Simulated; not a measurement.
## Simulated STM of W(100)-(2x1)-Br, hollow site

Aim: Tersoff-Hamann images and vacuum spectra of W(100)-(2x1)-Br, hollow site.

Method: plane-wave DFT, PBE-D3(BJ), built-in PAW, in the first sound run; inputs show where later runs differ.

Most raw output is cut from this account.

## (1) The starting structure

The cell holds 11 atoms: 10 W and 1 Br. Cell: a = 6.320 Å, b = 3.160 Å, c = 25.130 Å, α = 90.0°, β = 90.0°, γ = 90.0°. Vacuum lies along c.

## (2) Relaxation

The structure is relaxed first, because levels and dipoles at a surface follow the positions of the outer atoms.

Contents of input.yaml:

```yaml
crystal:
  lattice:
    - [6.32, 0.0, 0.0]
    - [0.0, 3.16, 0.0]
    - [0.0, 0.0, 25.1304408303]
  atoms:
    - { symbol: W, position: [0.0, 0.0, 0.3382352127] }
    - { symbol: W, position: [0.5, 0.0, 0.3382352127] }
    - { symbol: W, position: [0.25, 0.5, 0.4011071699] }
    - { symbol: W, position: [0.75, 0.5, 0.4011071699] }
    - { symbol: W, position: [0.0, 0.0, 0.4639791271] }
    - { symbol: W, position: [0.5, 0.0, 0.4639791271] }
    - { symbol: W, position: [0.25, 0.5, 0.5268510843] }
    - { symbol: W, position: [0.75, 0.5, 0.5268510843] }
    - { symbol: W, position: [0.0, 0.0, 0.5897230415] }
    - { symbol: W, position: [0.5, 0.0, 0.5897230415] }
    - { symbol: Br, position: [0.25, 0.5, 0.6617647873] }
kpoints:
  mp_grid: { grid: [5, 9, 1] }
hamiltonian:
  xc: pbe
  dispersion: d3bj
scf:
  occupations: { method: fermi_dirac, width: 0.1 }
  convergence: { dr2_threshold: 1.0e-08 }
efield:
  axis: 3
  dipole_correction: true
  ramp_position: 0.97
  ramp_width: 0.06
relax:
  f_tol: 0.015
  max_steps: 90
  constraints: [{ sites: [0, 1, 2, 3] }]
output:
  write_potential: true
  write_density: true
  volumetric_format: npy
```

The run is started by

```sh
$ dft run input.yaml --threads 4 --pin off --max-ram 6144MiB --backend cpu --events-out ev --progress --plain --runs-dir out
```

Run time: 97 s. Hardware: 4 threads of Arm Neoverse V2, shared host; peak memory 1.4 GiB; 6.4 min of CPU time.

This run has no spin polarisation although its electron count is odd.

Step by step:

```csv
step,energy less that of the first step (eV),largest force component (eV/Å)
1,0.0000,0.9739
2,-0.1607,1.2338
3,-0.2762,0.3336
4,-0.2911,0.1702
5,-0.2934,0.0257
6,-0.2935,0.0013
```

The run keeps the 4 symmetry operations that it works with, so distortions that break them were not tested.

The atoms that moved most (Å):

| atom | dx | dy | dz | length |
| --- | --- | --- | --- | --- |
| W10 | -0.173 | 0.000 | -0.071 | 0.187 |
| W9 | 0.173 | 0.000 | -0.071 | 0.187 |
| W8 | 0.000 | 0.000 | 0.083 | 0.083 |
| W7 | 0.000 | 0.000 | -0.081 | 0.081 |
| W5 | -0.031 | 0.000 | -0.008 | 0.032 |
| W6 | 0.031 | 0.000 | -0.008 | 0.032 |
| Br11 | 0.000 | 0.000 | 0.026 | 0.026 |

Numbers from this step:

| Item | Value |
| --- | --- |
| energy at zero smearing | -106628.5049 eV |
| work function, upper face | 4.125 eV |
| work function, lower face | 4.237 eV |
| dipole along the normal | 0.01241 e·Å |
| step between the vacuum levels | -0.1125 eV |

The relaxation took 6 steps and lowered the energy by 0.29 eV; the largest force on the free atoms ends at 0.0013 eV/Å.

The work function of the upper face is 4.12 eV.

## (3) Images and spectra

This step: plane-wave DFT, PBE-D3(BJ), built-in PAW; Tersoff-Hamann images.

In the Tersoff-Hamann model the current follows the density of the states between the Fermi level and the bias, at the tip's place. That density is a faint tail, so the mesh is dense, empty bands are added and converged tightly, and narrow windows give the spectrum.

Contents of input.yaml:

```yaml
crystal:
  lattice:
    - [6.32, 0.0, 0.0]
    - [0.0, 3.16, 0.0]
    - [0.0, 0.0, 25.1304408303]
  atoms:
    - { symbol: W, position: [0.0, 0.0, 0.3382352127] }
    - { symbol: W, position: [0.5, 0.0, 0.3382352127] }
    - { symbol: W, position: [0.25, 0.5, 0.4011071699] }
    - { symbol: W, position: [0.75, 0.5, 0.4011071699] }
    - { symbol: W, position: [-0.0048471205, 0.0, 0.463674017] }
    - { symbol: W, position: [0.5048471205, 0.0, 0.463674017] }
    - { symbol: W, position: [0.25, 0.5, 0.5236231979] }
    - { symbol: W, position: [0.75, 0.5, 0.5301615372] }
    - { symbol: W, position: [0.0273003135, 0.0, 0.5868819111] }
    - { symbol: W, position: [0.4726996865, 0.0, 0.5868819111] }
    - { symbol: Br, position: [0.25, 0.5, 0.6628118411] }
kpoints:
  mp_grid: { grid: [10, 20, 1] }
hamiltonian:
  xc: pbe
  dispersion: d3bj
scf:
  occupations: { method: fermi_dirac, width: 0.05 }
  convergence: { dr2_threshold: 1.0e-09 }
  n_extra_bands: 23
efield:
  axis: 3
  dipole_correction: true
  ramp_position: 0.97
  ramp_width: 0.06
output:
  band_densities:
    - { e_range: [-0.05, 0] }
    - { e_range: [-0.4, 0] }
    - { e_range: [-1.2, 0] }
    - { e_range: [0, 0.05] }
    - { e_range: [0, 0.4] }
    - { e_range: [0, 1.2] }
    - { e_range: [-2.0, -1.8] }
    - { e_range: [-1.8, -1.6] }
    - { e_range: [-1.6, -1.4] }
    - { e_range: [-1.4, -1.2] }
    - { e_range: [-1.2, -1.0] }
    - { e_range: [-1.0, -0.8] }
    - { e_range: [-0.8, -0.6] }
    - { e_range: [-0.6, -0.4] }
    - { e_range: [-0.4, -0.2] }
    - { e_range: [-0.2, 0.0] }
    - { e_range: [0.0, 0.2] }
    - { e_range: [0.2, 0.4] }
    - { e_range: [0.4, 0.6] }
    - { e_range: [0.6, 0.8] }
    - { e_range: [0.8, 1.0] }
    - { e_range: [1.0, 1.2] }
    - { e_range: [1.2, 1.4] }
    - { e_range: [1.4, 1.6] }
    - { e_range: [1.6, 1.8] }
    - { e_range: [1.8, 2.0] }
  band_residual_tolerance: 0.0001
  dos: { projected: true, e_range: [-5, 4] }
  write_potential: true
  write_density: true
  volumetric_format: npy
```

Elapsed: 2.2 min, on 4 threads; peak memory 3.5 GiB; 8.9 min of CPU time.

Numbers from this step:

- energy at zero smearing: -106628.5005 eV
- work function, upper face: 4.130 eV
- work function, lower face: 4.223 eV
- dipole along the normal: 0.01024 e·Å
- decay constant at -0.05 V: 1.218 Å⁻¹
- decay constant at -0.4 V: 1.204 Å⁻¹
- decay constant at -1.2 V: 1.216 Å⁻¹
- decay constant at +0.05 V: 1.196 Å⁻¹
- decay constant at +0.4 V: 1.176 Å⁻¹
- decay constant at +1.2 V: 1.106 Å⁻¹
- step between the vacuum levels: -0.09277 eV

Tip height over the top atom over a1 and a2. Constant current at the density 5.218e-07 e/Å^3, sample bias +0.05 V.

Ten even steps from '_' (3.40 Å) to '@' (3.68 Å):
```
..::--==++++++++==--::..______________________
..::--==++++**++==--::..____________________..
..::--==++******++==::....__________________..
..::==++********++==--....__________________..
..--==++**######**==--::..__________________..
::--==**##%%%%##**++--::..__________________..
::--++**##%%%%%%##++==::..________________....
::==++##%%@@@@%%##**==::..________________..::
::==**##%%@@@@%%##**==--..________________..::
::==**##@@@@@@@@%%**++--....______________..::
--==**%%@@@@@@@@%%**++--::..______________..::
--==**%%@@@@@@@@%%**++--::..______________..::
--==**%%@@@@@@@@%%**++--::..______________..::
::==**##@@@@@@@@%%**++--....______________..::
::==**##%%@@@@%%##**==--..________________..::
::==++##%%@@@@%%##**==::..________________..::
::--++**##%%%%%%##++==::..________________....
::--==**##%%%%##**++--::..__________________..
..--==++**######**==--::..__________________..
..::==++********++==--....__________________..
..::--==++******++==::....__________________..
..::--==++++**++==--::..____________________..
..::--==++++++++==--::..______________________
..::--==++++++++==--::..______________________
```
Columns: a1 from 0 to 0.978; rows upwards: a2 from 0 to 0.958.

Tip height over the top atom over a1 and a2. Constant current at the density 6.589e-07 e/Å^3, sample bias -0.05 V.

Ten even steps from '_' (3.36 Å) to '@' (3.65 Å):
```
--==++**########**++==--::::......__......::--
--==++**##%%%%####**==--::::....____......::--
--==++**##%%%%####**++--::::....______....::--
--==**####%%%%%%##**++--::::....______....::--
--==**##%%%%%%%%##**++==::....________....::--
--++**##%%%%@@%%##**++==::....__________..::--
--++**##%%@@@@%%%%**++==::....__________..::--
--++**%%%%@@@@@@%%##++==::....__________..::--
--++**%%@@@@@@@@%%##++==::....__________..::--
--++**%%@@@@@@@@%%##++==::..____________..::--
--++##%%@@@@@@@@%%##++==::..____________..::--
==++##%%@@@@@@@@%%##++==::..____________..::--
--++##%%@@@@@@@@%%##++==::..____________..::--
--++**%%@@@@@@@@%%##++==::..____________..::--
--++**%%@@@@@@@@%%##++==::....__________..::--
--++**%%%%@@@@@@%%##++==::....__________..::--
--++**##%%@@@@%%%%**++==::....__________..::--
--++**##%%%%@@%%##**++==::....__________..::--
--==**##%%%%%%%%##**++==::....________....::--
--==**####%%%%%%##**++--::::....______....::--
--==++**##%%%%####**++--::::....______....::--
--==++**##%%%%####**==--::::....____......::--
--==++**########**++==--::::......__......::--
--==++**########**++==--::::......__......::--
```
Columns: a1 from 0 to 0.978; rows upwards: a2 from 0 to 0.958.

Tip height over the top atom over a1 and a2. Constant current at the density 4.947e-06 e/Å^3, sample bias -0.4 V.

Ten even steps from '_' (3.20 Å) to '@' (3.71 Å):
```
++**##%%@@@@@@@@%%##**++==::....______..::--==
++**##%%@@@@@@@@%%##**++==::....______..::--==
++**##%%@@@@@@@@%%##**++==::....______..::--==
++**##%%@@@@@@@@%%##**++==::..________....--==
++**##%%@@@@@@@@%%##**++--::..________....--==
++**##%%@@@@@@@@%%##**++--::..________....::==
++**##%%@@@@@@@@%%##**++--::..__________..::==
==**##%%@@@@@@@@%%##**++--::..__________..::==
==**##%%@@@@@@@@%%%%**++--::..__________..::==
==**##%%@@@@@@@@@@%%**++--::..__________..::==
==**##%%@@@@@@@@@@%%**++--::..__________..::==
==**##%%@@@@@@@@@@%%**++--::..__________..::==
==**##%%@@@@@@@@@@%%**++--::..__________..::==
==**##%%@@@@@@@@@@%%**++--::..__________..::==
==**##%%@@@@@@@@%%%%**++--::..__________..::==
==**##%%@@@@@@@@%%##**++--::..__________..::==
++**##%%@@@@@@@@%%##**++--::..__________..::==
++**##%%@@@@@@@@%%##**++--::..________....::==
++**##%%@@@@@@@@%%##**++--::..________....--==
++**##%%@@@@@@@@%%##**++==::..________....--==
++**##%%@@@@@@@@%%##**++==::....______..::--==
++**##%%@@@@@@@@%%##**++==::....______..::--==
++**##%%@@@@@@@@%%##**++==::....______..::--==
++**##%%@@@@@@@@%%##**++==::....______..::--==
```
Columns: a1 from 0 to 0.978; rows upwards: a2 from 0 to 0.958.

Tip height over the top atom over a1 and a2. Constant current at the density 1.157e-05 e/Å^3, sample bias -1.2 V.

Values in Å, 12 rows by 16 columns, each cell a mean:
```
3.47 3.57 3.66 3.71 3.73 3.69 3.63 3.52 3.41 3.28 3.20 3.15 3.15 3.19 3.27 3.37
3.47 3.57 3.67 3.72 3.73 3.70 3.63 3.52 3.41 3.28 3.20 3.15 3.15 3.18 3.27 3.37
3.47 3.57 3.67 3.72 3.73 3.70 3.63 3.52 3.40 3.27 3.19 3.14 3.14 3.18 3.26 3.37
3.46 3.57 3.67 3.72 3.73 3.70 3.63 3.52 3.40 3.27 3.19 3.14 3.13 3.17 3.26 3.37
3.46 3.57 3.67 3.72 3.74 3.70 3.63 3.52 3.40 3.26 3.18 3.13 3.13 3.17 3.25 3.36
3.46 3.57 3.67 3.73 3.74 3.70 3.64 3.52 3.40 3.26 3.18 3.13 3.13 3.16 3.25 3.36
3.46 3.57 3.67 3.72 3.74 3.70 3.63 3.52 3.40 3.26 3.18 3.13 3.13 3.16 3.25 3.36
3.46 3.57 3.67 3.72 3.73 3.70 3.63 3.52 3.40 3.27 3.18 3.13 3.13 3.17 3.26 3.36
3.47 3.57 3.67 3.72 3.73 3.70 3.63 3.52 3.40 3.27 3.19 3.14 3.14 3.17 3.26 3.37
3.47 3.57 3.67 3.72 3.73 3.70 3.63 3.52 3.40 3.28 3.19 3.15 3.14 3.18 3.27 3.37
3.47 3.57 3.67 3.72 3.73 3.69 3.63 3.52 3.41 3.28 3.20 3.15 3.15 3.19 3.27 3.37
3.47 3.57 3.66 3.71 3.73 3.69 3.63 3.52 3.41 3.28 3.20 3.15 3.15 3.19 3.27 3.37
```
Columns: a1 from 0 to 0.978; rows upwards: a2 from 0 to 0.958.

Density over a1 and a2. Constant height 3.5 Å over the top atom, sample bias +0.05 V.

Ten even steps from '_' (4.13 × 1e-7 e/Å³) to '@' (8.41 × 1e-7 e/Å³):
```
__..::----======--::..________________________
__..::--========--::..________________________
__..::--==++++==--::....______________________
....::==++++++++==--::..______________________
..::--==++****++==--::..______________________
..::--++**####**++==::..____________________..
..::==++**######++==--..____________________..
..::==**##%%%%##**==--::..__________________..
..--==**%%@@@@%%**++--::..__________________..
..--++**%%@@@@%%##++--::..__________________..
::--++##%%@@@@@@##++--::..__________________..
::--++##%%@@@@@@##++--::..__________________..
::--++##%%@@@@@@##++--::..__________________..
..--++**%%@@@@%%##++--::..__________________..
..--==**%%@@@@%%**++--::..__________________..
..::==**##%%%%##**==--::..__________________..
..::==++**######++==--..____________________..
..::--++**####**++==::..____________________..
..::--==++****++==--::..______________________
....::==++++++++==--::..______________________
__..::--==++++==--::....______________________
__..::--========--::..________________________
__..::----======--::..________________________
__..::----====----::..________________________
```
Columns: a1 from 0 to 0.978; rows upwards: a2 from 0 to 0.958.

Table of local density of states 4 A over the top atom by energy, zero at the Fermi level; values in e/(Å³ eV):

| energy (eV) | mean over the cell | over Br (atom 11) | over W (atom 9) |
| --- | --- | --- | --- |
| -1.90 | 1.1e-6 | 3.1e-6 | 7.4e-7 |
| -1.70 | 1.1e-6 | 2.9e-6 | 7.1e-7 |
| -1.50 | 2.0e-6 | 5.5e-6 | 1.4e-6 |
| -1.30 | 2.8e-6 | 7.0e-6 | 2.1e-6 |
| -1.10 | 1.6e-6 | 3.6e-6 | 1.3e-6 |
| -0.90 | 1.8e-6 | 4.0e-6 | 1.5e-6 |
| -0.70 | 2.4e-6 | 4.4e-6 | 2.1e-6 |
| -0.50 | 4.0e-6 | 5.9e-6 | 3.8e-6 |
| -0.30 | 5.0e-6 | 8.6e-6 | 4.6e-6 |
| -0.10 | 2.4e-6 | 3.1e-6 | 2.3e-6 |
| -0.03 | 3.9e-6 | 5.3e-6 | 3.6e-6 |
| 0.03 | 3.2e-6 | 4.6e-6 | 2.8e-6 |
| 0.10 | 2.6e-6 | 4.3e-6 | 2.2e-6 |
| 0.30 | 3.6e-6 | 7.3e-6 | 3.0e-6 |
| 0.50 | 5.5e-6 | 1.1e-5 | 4.7e-6 |
| 0.70 | 6.6e-6 | 1.4e-5 | 5.6e-6 |
| 0.90 | 1.0e-5 | 2.1e-5 | 8.6e-6 |
| 1.10 | 4.8e-6 | 9.1e-6 | 4.5e-6 |
| 1.30 | 1.1e-5 | 2.6e-5 | 8.9e-6 |
| 1.50 | 1.6e-5 | 2.8e-5 | 1.5e-5 |
| 1.70 | 3.0e-5 | 4.3e-5 | 2.9e-5 |
| 1.90 | 5.0e-5 | 7.2e-5 | 4.7e-5 |

States from -1.2 to 0 eV. Table of planar mean of the window's density by height over the top atom:

```csv
height over the top atom (Å),planar mean of the window's density (e/Å³)
1.50,0.00129
1.75,7.3e-4
2.00,4.1e-4
2.25,2.3e-4
2.50,1.3e-4
2.75,7.0e-5
3.00,3.9e-5
3.25,2.1e-5
3.50,1.2e-5
3.75,6.3e-6
4.00,3.4e-6
4.25,1.9e-6
4.50,1.0e-6
4.75,5.5e-7
5.00,3.0e-7
5.25,1.6e-7
5.50,8.9e-8
5.75,4.8e-8
6.00,2.6e-8
6.25,1.5e-8
6.50,8.0e-9
6.75,4.5e-9
```

Projected DOS per atom over height of the atomic layer and energy from the Fermi level. Layers: W2 W2 W2 W2 W2 Br from below.

Ten even steps from '_' (0.10 states/eV) to '@' (2.17 states/eV), each cell a mean:
```
==%%**##++__
--++****##..
::==++++**..
--==++++++__
%%++++====__
##====::==__
++::==..==__
++..::..++__
%%..::__++__
@@......++__
##::..--**__
==::..::==__
++------++__
++====--==__
**==++==++__
++++++++++..
++%%**%%==::
..----==----
..----==----
**##++++--::
::::::..____
..--++--..##
```
Columns: height of the atomic layer (Å) from 8.5 to 16.7 (not evenly spaced); rows upwards: energy from the Fermi level (eV) from -4.97 to 3.36.

(Continued in part 2 of 2.)

[Logs are printed without paths, hosts, clocks, repeated set-up lines and the standing remarks that a program may print on its own settings, such as how far it seeks lower states.]

[Hosts, paths, dates, database ids (printed as entryN), source tags and the programs' standing remarks are cut or masked in the printed files.]
